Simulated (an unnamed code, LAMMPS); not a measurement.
# Site preference of a vacancy of O in amorphous 92HfO2-8Al2O3 (mol %) (76 atoms), part 2 of 4

At which site of amorphous 92HfO2-8Al2O3 (mol %) (76 atoms) does a vacancy of O cost least, and what about the site decides it?

unnamed code; Kohn-Sham DFT, PBE, PAW (set soft_2), plane waves.

The cell: 22 Hf, 4 Al and 50 O. The quench rate of 50 K/ps is many orders above laboratory rates. The network of bonds at the start is that of the classical potential that made the cell. The Brillouin zone is sampled at Γ only, in a cell whose shortest periodic width is 10 Å. The levels lack spin–orbit coupling.

So far. Step 2 (Single point at the start): The r.m.s. force at the start is 0.48 eV/Å. Step 3 (Relaxation): The relaxation converged after 12 steps, 2.14 eV below its start, with a largest force component of 0.027 eV/Å.

## (4) Single point at the relaxed geometry

The electronic structure is read at the final geometry, in a run of its own.

input.yaml

```yaml
crystal:
  lattice:
    - [10.0519, 0.0, 0.0]
    - [0.0, 10.0519, 0.0]
    - [0.0, 0.0, 10.0519]
  atoms:
    - { symbol: Hf, position: [0.72694, 0.7762, 0.31898] }
    - { symbol: Hf, position: [0.66284, 0.49246, 0.51671] }
    - { symbol: Hf, position: [0.17672, 0.75021, 0.83981] }
    - { symbol: Hf, position: [0.98466, 0.26626, 0.49948] }
    - { symbol: Hf, position: [0.67278, 0.07954, 0.48386] }
    - { symbol: Hf, position: [0.83903, 0.16809, 0.82482] }
    [... 64 atom lines left out ...]
    - { symbol: O, position: [0.0525, 0.58268, 0.87965] }
    - { symbol: O, position: [0.8233, 0.37643, 0.82989] }
    - { symbol: O, position: [0.31538, 0.64909, 0.98752] }
    - { symbol: O, position: [0.99346, 0.30147, 0.27459] }
    - { symbol: O, position: [0.85912, 0.42046, 0.55624] }
    - { symbol: O, position: [0.03032, 0.10837, 0.90157] }
kpoints:
  mp_grid: { grid: [1, 1, 1] }
hamiltonian:
  xc: pbe
scf:
  occupations: { method: fermi_dirac, width: 0.025 }
output:
  forces: true
  stress: true
  populations: true
  dos:
    method: { smearing: { sigma: 0.08 } }
    de: 0.1
    projected: { site_lists: { Al: [Al], Hf: [Hf], O: [O] } }
  eigenvalues: true
  write_density: true
  write_potential: true
  volumetric_format: npy
```

Command:

```console
$ dft run input.yaml --threads 4 --pin off --max-ram 8192MiB --backend cpu --events-out ev --progress --plain --runs-dir out
```

Numbers of over 12 decimals in the logs are rounded to 6 here.

Log:

```text
[...]
Crystal: 76 atoms, lattice volume = 1015.651 Å³
Basis set: ecut = 420 eV, 19933 PW (Γ), exchange–correlation on 144×144×144 points (8 copies of the dense FFT grid, shifted against one another)
Bands: 531, of which v1, the nominal top of the filled ones, is band 442 counted from 1 (441 counted from 0)
Symmetry: 1 space group operations
[...]
k-points: 1
[...]
SCF iter   1: F=—  HF=-376513.251442 eV  |F-HF|=—  |Δ(HF+E_count)|=         —  Δρ=3.49e-3  dr2=1.42e-1  ethr=1.77e-3  ⟨swp⟩=5.0  Hψ=1656  notcnv=0  defer=57
[...]
SCF iter  11: F=-376513.243223 eV  HF=-376513.243223 eV  |F-HF|=6.11e-9  |Δ(HF+E_count)|=   6.75e-9  Δρ=1.51e-6  dr2=2.38e-8  ethr=1.13e-11  ⟨swp⟩=8.0  Hψ=3407  notcnv=0
SCF 1 converged in 11 iterations: F = -376513.243223 eV  dr2 = 2.38e-8
[...]
SCF converged after 11 iterations
Free energy (F): -376513.243223 eV
[...]
Internal energy: -376513.243223 eV  (E = F + TS)
E sigma→0 (E₀):  -376513.243223 eV
Fermi energy:    12.256874 eV
[...]
--- Forces (eV/Å), atoms counted from 1 ---
  atom   1  Hf    -0.00227791    -0.00289097     0.00824016
  atom   2  Hf    -0.00085516     0.00034260    -0.00007852
  atom   3  Hf     0.01171743     0.01110653    -0.00433040
  atom   4  Hf     0.01224124     0.00501897     0.00614088
  atom   5  Hf    -0.00499559    -0.00561260     0.00310916
  atom   6  Hf    -0.00137418    -0.00033597     0.00650435
  atom   7  Hf    -0.02491896    -0.00669446    -0.00489473
  atom   8  Hf    -0.00226477    -0.00027394     0.00201912
  atom   9  Hf     0.00427332     0.00021044    -0.01344064
  atom  10  Hf    -0.00401588     0.00388245     0.01364011
  atom  11  Hf    -0.00254212    -0.00144565     0.00243077
  atom  12  Hf     0.02731671     0.00430008     0.01909890
  atom  13  Hf    -0.00492895    -0.00537553    -0.00117931
  atom  14  Hf    -0.00755448    -0.00104751    -0.00163200
[...]
atom  75  O      0.00336512     0.00186639    -0.00016184
  atom  76  O     -0.00034321     0.00180752    -0.00085578
  max |Σ_I F_I| component: 2.45e-5 eV/Å
--- Stress (GPa, compression-positive) ---
       -4.075256       0.760297      -1.233336
        0.760291      -5.308798       0.373485
       -1.233331       0.373486      -2.699840
  P = ⅓ Tr σ = -4.0280 GPa (-40.280 kbar)
--- Band table (eV) ---
[...]
--- Löwdin populations: 76 sites ---
  site symbol       q [e]
     0     Hf     24.4918
     1     Hf     24.5086
     2     Hf     24.5377
[...]
75      O      6.6780
  spilling = 0.003019 (of n_electrons = 884.000000)
```

The job ended after 1.8 min (4 threads of AMD EPYC (Zen 3), shared host; peak memory 1.7 GiB; 4.4 min of CPU time).

Read from the output:

```
free energy                                      : -376513.2432 eV
free energy per atom                             : -4954.1216 eV/atom
SCF cycles                                       : 11
pressure                                         : -4.028 GPa
r.m.s. force component                           : 0.00541 eV/Å
longest force                                    : 0.03361 eV/Å
Fermi energy                                     : 12.26 eV
gap (highest filled to lowest empty level) : 4.053 eV
spilling of the projection                       : 0.003019
```

## (5) Vacancy of O, site O29

The site has 2 bonded neighbours (Hf2) at 1.93 Å on average, by cutoffs that count no bonds between two metal atoms or like ions. The change is made in the relaxed cell and the atoms are relaxed again.

input.yaml

```yaml
crystal:
  lattice:
    - [10.0519, 0.0, 0.0]
    - [0.0, 10.0519, 0.0]
    - [0.0, 0.0, 10.0519]
  atoms:
    [... atom lines 1 to 25 left out ...]
    - { symbol: Al, position: [0.54135, 0.16115, 0.00424] }
    - { symbol: O, position: [0.47447, 0.44452, 0.59025] }
    - { symbol: O, position: [0.05981, 0.28083, 0.69558] }
    - { symbol: O, position: [0.85908, 0.09421, 0.63485] }
    - { symbol: O, position: [0.15352, 0.39524, 0.43775] }
    - { symbol: O, position: [0.17967, 0.34229, 0.02493] }
    - { symbol: O, position: [0.80238, 0.90738, 0.45588] }
    [... atom lines 33 to 75 left out ...]
kpoints:
  mp_grid: { grid: [1, 1, 1] }
hamiltonian:
  xc: pbe
scf:
  occupations: { method: fermi_dirac, width: 0.025 }
output:
  forces: true
  eigenvalues: true
relax:
  f_tol: 0.05
  max_steps: 90
```

Log:

```text
[...]
Crystal: 75 atoms, lattice volume = 1015.651 Å³
Basis set: ecut = 420 eV, 19933 PW (Γ), exchange–correlation on 144×144×144 points (8 copies of the dense FFT grid, shifted against one another)
Bands: 527, of which v1, the nominal top of the filled ones, is band 439 counted from 1 (438 counted from 0)
Symmetry: 1 space group operations
[...]
k-points: 1
[...]
SCF iter   1: F=—  HF=-375942.073063 eV  |F-HF|=—  |Δ(HF+E_count)|=         —  Δρ=4.38e-3  dr2=5.17e-1  ethr=1.77e-3  ⟨swp⟩=5.0  Hψ=1652  notcnv=0  defer=53
[...]
SCF iter   7: F=-375941.972947 eV  HF=-375941.972946 eV  |F-HF|=1.75e-6  |Δ(HF+E_count)|=   6.57e-5  Δρ=4.53e-5  dr2=2.60e-5  ethr=7.12e-9  ⟨swp⟩=9.0  Hψ=2481  notcnv=0
SCF 1 converged in 7 iterations: F = -375941.972947 eV  dr2 = 2.60e-5
[...]
relax step   1: F+E_penalty+E_count = -375941.97294727 eV  Δ(F+E_penalty+E_count) = +0.000e0 eV  max|allowed force component| = 6.924e-1 eV/Å  Δτ_max = 0.0000 Å  (7 SCF iters, dr2 threshold 6.25e-5 eV, accepted)
[...]
relax step   2: F+E_penalty+E_count = -375942.11868451 eV  Δ(F+E_penalty+E_count) = -1.457e-1 eV  max|allowed force component| = 4.449e-1 eV/Å  Δτ_max = 0.1236 Å  (7 SCF iters, dr2 threshold 3.00e-5 eV, accepted)
[...]
relax step   3: F+E_penalty+E_count = -375942.16553471 eV  Δ(F+E_penalty+E_count) = -4.685e-2 eV  max|allowed force component| = 2.940e-1 eV/Å  Δτ_max = 0.0333 Å  (6 SCF iters, dr2 threshold 1.24e-5 eV, accepted)
relax step   4: F+E_penalty+E_count = -375942.07438301 eV  Δ(F+E_penalty+E_count) = +9.115e-2 eV  max|allowed force component| = 5.034e-1 eV/Å  Δτ_max = 0.2000 Å  (7 SCF iters, dr2 threshold 3.57e-5 eV, rejected (line search))
relax step   5: F+E_penalty+E_count = -375942.20681037 eV  Δ(F+E_penalty+E_count) = -4.128e-2 eV  max|allowed force component| = 8.450e-2 eV/Å  Δτ_max = 0.0675 Å  (10 SCF iters, accepted)
relax step   6: F+E_penalty+E_count = -375942.20884044 eV  Δ(F+E_penalty+E_count) = -2.030e-3 eV  max|allowed force component| = 1.412e-1 eV/Å  Δτ_max = 0.1000 Å  (9 SCF iters, accepted)
relax step   7: F+E_penalty+E_count = -375942.21891657 eV  Δ(F+E_penalty+E_count) = -1.008e-2 eV  max|allowed force component| = 7.599e-2 eV/Å  Δτ_max = 0.0227 Å  (9 SCF iters, accepted)
relax step   8: F+E_penalty+E_count = -375942.20689425 eV  Δ(F+E_penalty+E_count) = +1.202e-2 eV  max|allowed force component| = 2.772e-1 eV/Å  Δτ_max = 0.0561 Å  (9 SCF iters, rejected (line search))
relax step   9: F+E_penalty+E_count = -375942.22017883 eV  Δ(F+E_penalty+E_count) = -1.262e-3 eV  max|allowed force component| = 8.178e-2 eV/Å  Δτ_max = 0.0138 Å  (9 SCF iters, accepted)
relax step  10: F+E_penalty+E_count = -375942.22056220 eV  Δ(F+E_penalty+E_count) = -3.834e-4 eV  max|allowed force component| = 5.183e-2 eV/Å  Δτ_max = 0.1000 Å  (9 SCF iters, accepted)
[...]
relax step  11: F+E_penalty+E_count = -375942.22252536 eV  Δ(F+E_penalty+E_count) = -1.963e-3 eV  max|allowed force component| = 2.153e-2 eV/Å  Δτ_max = 0.0380 Å  (8 SCF iters, accepted)
SCF converged after 8 iterations
Free energy (F): -375942.222525 eV
[...]
Internal energy: -375942.222525 eV  (E = F + TS)
E sigma→0 (E₀):  -375942.222525 eV
Fermi energy:    13.502455 eV
[...]
--- Forces (eV/Å), atoms counted from 1 ---
  atom   1  Hf     0.00993627     0.00215205     0.00368510
  atom   2  Hf     0.00250754     0.00910774     0.00447054
  atom   3  Hf     0.00537072    -0.00234245    -0.00721642
  atom   4  Hf     0.00058930    -0.01100757    -0.00699000
  atom   5  Hf     0.01209488    -0.00470254    -0.00305767
  atom   6  Hf     0.00377273    -0.01182392    -0.00350727
  atom   7  Hf    -0.00929661     0.00683401    -0.01710090
  atom   8  Hf    -0.00124234    -0.00139220     0.00494091
  atom   9  Hf    -0.00222301    -0.00707662     0.01568842
  atom  10  Hf    -0.02073097    -0.00896197    -0.00067293
  atom  11  Hf     0.01317680    -0.00192291    -0.00036150
  atom  12  Hf     0.02153532     0.01117412     0.00559746
  atom  13  Hf     0.00320129     0.00951934     0.00204953
  atom  14  Hf     0.01867066    -0.00118339    -0.00821547
[...]
atom  74  O     -0.00735232     0.00985529    -0.00098573
  atom  75  O      0.00872500     0.00619376    -0.00651804
  max |Σ_I F_I| component: 1.61e-4 eV/Å
--- Band table (eV) ---
[...]
--- Relaxed structure (11 steps of the walk, 9 accepted, 0 SCFs on fresh bases) ---
  F+E_penalty+E_count = -375942.22252536 eV   max|allowed force component| = 2.153e-2 eV/Å
  atoms:
    - { symbol: Hf, position: [0.726768, 0.778514, 0.317672] }
    - { symbol: Hf, position: [0.665806, 0.502461, 0.512963] }
    - { symbol: Hf, position: [0.175450, 0.750148, 0.841518] }
    - { symbol: Hf, position: [0.983727, 0.266191, 0.502057] }
[...]
- { symbol: O, position: [0.032555, 0.103617, 0.904046] }
```

Run time: 13 min. Hardware: 4 threads; peak memory 1.7 GiB.

The relaxation converged after 11 steps, 0.250 eV below its start, with a largest force component of 0.022 eV/Å.

The surroundings of the place of the removed atom, after relaxation: 12 atoms, nearest first, with positions taken from that point. Atoms keep their numbers of the cell before the removal, where the removed atom was number 29.

```tsv
atom	x	y	z	distance (Å)	bonds
Hf9	-1.26	0.36	1.05	1.68	5
Hf14	1.20	0.28	-1.36	1.84	5
O70	2.14	-1.40	-0.11	2.56	4
O64	-0.38	-0.45	2.71	2.77	3
O39	-2.56	1.15	-0.34	2.83	3
O40	-0.11	1.33	-2.50	2.83	3
O60	2.21	1.81	-0.47	2.89	3
O73	-2.54	-1.29	0.61	2.91	3
O34	-0.74	2.37	1.67	2.99	3
O48	1.32	-1.64	-2.47	3.24	3
O50	-0.31	-3.30	-0.19	3.32	3
Al24	1.41	-3.03	0.22	3.35	4
```

The column of bonds counts only the pairs O-Hf within 2.93 Å, O-Al within 2.43 Å; other neighbours, such as metal atoms beside each other in a compound, aren't counted, and periodic images can show an atom twice.

The largest move is 0.23 Å, by Hf9.

## (6) Vacancy of O, site O30

The site has 4 bonded neighbours (Hf4) at 2.29 Å on average. 

input.yaml, the sections that differ from step 5:

```yaml
crystal:
  lattice:
    - [10.0519, 0.0, 0.0]
    - [0.0, 10.0519, 0.0]
    - [0.0, 0.0, 10.0519]
  atoms:
    [... atom lines 1 to 26 left out ...]
    - { symbol: O, position: [0.47447, 0.44452, 0.59025] }
    - { symbol: O, position: [0.05981, 0.28083, 0.69558] }
    - { symbol: O, position: [0.57888, 0.77745, 0.92054] }
    - { symbol: O, position: [0.15352, 0.39524, 0.43775] }
    - { symbol: O, position: [0.17967, 0.34229, 0.02493] }
    - { symbol: O, position: [0.80238, 0.90738, 0.45588] }
    - { symbol: O, position: [0.50041, 0.01658, 0.09279] }
    [... atom lines 34 to 75 left out ...]
# kpoints, hamiltonian, scf, output, relax: as in step 5
```

Log:

```text
[...]
Crystal: 75 atoms, lattice volume = 1015.651 Å³
Basis set: ecut = 420 eV, 19933 PW (Γ), exchange–correlation on 144×144×144 points (8 copies of the dense FFT grid, shifted against one another)
Bands: 527, of which v1, the nominal top of the filled ones, is band 439 counted from 1 (438 counted from 0)
Symmetry: 1 space group operations
[...]
k-points: 1
[...]
SCF iter   1: F=—  HF=-375942.117257 eV  |F-HF|=—  |Δ(HF+E_count)|=         —  Δρ=4.57e-3  dr2=3.99e-1  ethr=1.77e-3  ⟨swp⟩=5.0  Hψ=1646  notcnv=0  defer=57
[...]
SCF iter   6: F=—  HF=-375942.040788 eV  |F-HF|=—  |Δ(HF+E_count)|=   9.11e-5  Δρ=7.44e-5  dr2=6.71e-5  ethr=4.74e-8  ⟨swp⟩=2.0  Hψ=886  notcnv=0  defer=79
SCF iter   7: F=-375942.040845 eV  HF=-375942.040845 eV  |F-HF|=6.77e-7  |Δ(HF+E_count)|=   5.61e-5  Δρ=3.50e-5  dr2=1.51e-5  ethr=7.12e-9  ⟨swp⟩=11.0  Hψ=2226  notcnv=0
SCF 1 converged in 7 iterations: F = -375942.040845 eV  dr2 = 1.51e-5
[...]
relax step   1: F+E_penalty+E_count = -375942.04084518 eV  Δ(F+E_penalty+E_count) = +0.000e0 eV  max|allowed force component| = 4.475e-1 eV/Å  Δτ_max = 0.0000 Å  (7 SCF iters, dr2 threshold 6.25e-5 eV, accepted)
[...]
relax step   2: F+E_penalty+E_count = -375942.08916387 eV  Δ(F+E_penalty+E_count) = -4.832e-2 eV  max|allowed force component| = 2.867e-1 eV/Å  Δτ_max = 0.0610 Å  (6 SCF iters, dr2 threshold 1.25e-5 eV, accepted)
[...]
relax step   3: F+E_penalty+E_count = -375942.10855827 eV  Δ(F+E_penalty+E_count) = -1.939e-2 eV  max|allowed force component| = 1.531e-1 eV/Å  Δτ_max = 0.0162 Å  (5 SCF iters, dr2 threshold 5.14e-6 eV, accepted)
relax step   4: F+E_penalty+E_count = -375942.09104716 eV  Δ(F+E_penalty+E_count) = +1.751e-2 eV  max|allowed force component| = 6.517e-1 eV/Å  Δτ_max = 0.2000 Å  (7 SCF iters, dr2 threshold 6.69e-6 eV, rejected (line search))
relax step   5: F+E_penalty+E_count = -375942.15149983 eV  Δ(F+E_penalty+E_count) = -4.294e-2 eV  max|allowed force component| = 1.267e-1 eV/Å  Δτ_max = 0.0977 Å  (9 SCF iters, accepted)
relax step   6: F+E_penalty+E_count = -375942.18289957 eV  Δ(F+E_penalty+E_count) = -3.140e-2 eV  max|allowed force component| = 9.631e-2 eV/Å  Δτ_max = 0.1000 Å  (7 SCF iters, dr2 threshold 4.58e-6 eV, accepted)
relax step   7: F+E_penalty+E_count = -375942.17892220 eV  Δ(F+E_penalty+E_count) = +3.977e-3 eV  max|allowed force component| = 2.830e-1 eV/Å  Δτ_max = 0.1461 Å  (7 SCF iters, dr2 threshold 5.36e-6 eV, rejected (line search))
relax step   8: F+E_penalty+E_count = -375942.19947704 eV  Δ(F+E_penalty+E_count) = -1.658e-2 eV  max|allowed force component| = 8.259e-2 eV/Å  Δτ_max = 0.0730 Å  (9 SCF iters, accepted)
relax step   9: F+E_penalty+E_count = -375942.21285071 eV  Δ(F+E_penalty+E_count) = -1.337e-2 eV  max|allowed force component| = 1.203e-1 eV/Å  Δτ_max = 0.0732 Å  (7 SCF iters, dr2 threshold 3.94e-6 eV, accepted)
relax step  10: F+E_penalty+E_count = -375942.22263386 eV  Δ(F+E_penalty+E_count) = -9.783e-3 eV  max|allowed force component| = 2.145e-1 eV/Å  Δτ_max = 0.1124 Å  (6 SCF iters, dr2 threshold 1.06e-5 eV, accepted)
relax step  11: F+E_penalty+E_count = -375942.21173773 eV  Δ(F+E_penalty+E_count) = +1.090e-2 eV  max|allowed force component| = 2.130e-1 eV/Å  Δτ_max = 0.1688 Å  (6 SCF iters, dr2 threshold 4.60e-5 eV, rejected (line search))
relax step  12: F+E_penalty+E_count = -375942.23536747 eV  Δ(F+E_penalty+E_count) = -1.273e-2 eV  max|allowed force component| = 5.199e-2 eV/Å  Δτ_max = 0.0814 Å  (9 SCF iters, accepted)
relax step  13: F+E_penalty+E_count = -375942.20343563 eV  Δ(F+E_penalty+E_count) = +3.193e-2 eV  max|allowed force component| = 3.140e-1 eV/Å  Δτ_max = 0.0844 Å  (9 SCF iters, rejected (line search))
[...]
relax step  14: F+E_penalty+E_count = -375942.23812151 eV  Δ(F+E_penalty+E_count) = -2.754e-3 eV  max|allowed force component| = 4.426e-2 eV/Å  Δτ_max = 0.0412 Å  (9 SCF iters, accepted)
SCF converged after 9 iterations
Free energy (F): -375942.238122 eV
[...]
Internal energy: -375942.238122 eV  (E = F + TS)
E sigma→0 (E₀):  -375942.238122 eV
Fermi energy:    13.197081 eV
[...]
Σ components = -375942.238122   (vs F -375942.238122, Δ=0.00e0)
--- Forces (eV/Å), atoms counted from 1 ---
  atom   1  Hf    -0.00788815     0.01143212    -0.01161136
  atom   2  Hf    -0.01359309     0.03070891    -0.01330912
  atom   3  Hf     0.00179647     0.02017788     0.00914363
  atom   4  Hf    -0.01566830    -0.04426292    -0.00053855
[...]
atom  75  O      0.00216843     0.00833219     0.00628780
  max |Σ_I F_I| component: 8.06e-5 eV/Å
--- Band table (eV) ---
[...]
--- Relaxed structure (14 steps of the walk, 10 accepted, 0 SCFs on fresh bases) ---
  F+E_penalty+E_count = -375942.23812151 eV   max|allowed force component| = 4.426e-2 eV/Å
  atoms:
    - { symbol: Hf, position: [0.727279, 0.777477, 0.317670] }
    - { symbol: Hf, position: [0.663986, 0.495959, 0.517986] }
    - { symbol: Hf, position: [0.175279, 0.750880, 0.845296] }
    - { symbol: Hf, position: [0.980144, 0.263651, 0.496391] }
[...]
- { symbol: O, position: [0.018801, 0.120216, 0.911310] }
```

It took 16 min on 4 threads; peak memory 1.7 GiB.

The relaxation converged after 14 steps, 0.197 eV below its start, with a largest force component of 0.044 eV/Å.

The surroundings of the place of the removed atom, after relaxation: 10 atoms, nearest first, with positions taken from that point. Atoms keep their numbers of the cell before the removal, where the removed atom was number 30.

```tsv
atom	x	y	z	distance (Å)	bonds
Hf6	-0.11	0.76	1.66	1.83	5
Hf15	1.22	-1.83	-0.56	2.27	5
Hf5	-1.91	-0.20	-1.49	2.43	6
Hf4	1.22	1.70	-1.39	2.51	6
O60	-0.47	-1.27	2.20	2.58	3
O65	-0.53	0.96	-2.37	2.61	3
O28	1.86	1.74	0.66	2.63	3
O33	-0.56	-1.87	-1.77	2.63	3
O41	2.12	-0.16	-1.56	2.64	3
O52	-2.37	1.35	-0.28	2.74	3
```

The column of bonds counts only the pairs O-Hf within 2.88 Å, O-Al within 2.38 Å; other neighbours, such as metal atoms beside each other in a compound, aren't counted, and periodic images can show an atom twice.

The largest move is 0.58 Å, by O54.

(Part 2 of 4 ends here.)

[Logs are printed without paths, hosts, clocks, repeated set-up lines and the standing remarks that a program may print on its own settings, such as how far it seeks lower states.]

[Hosts, paths, dates, database ids (printed as entryN), source tags and the programs' standing remarks are cut or masked in the printed files.]
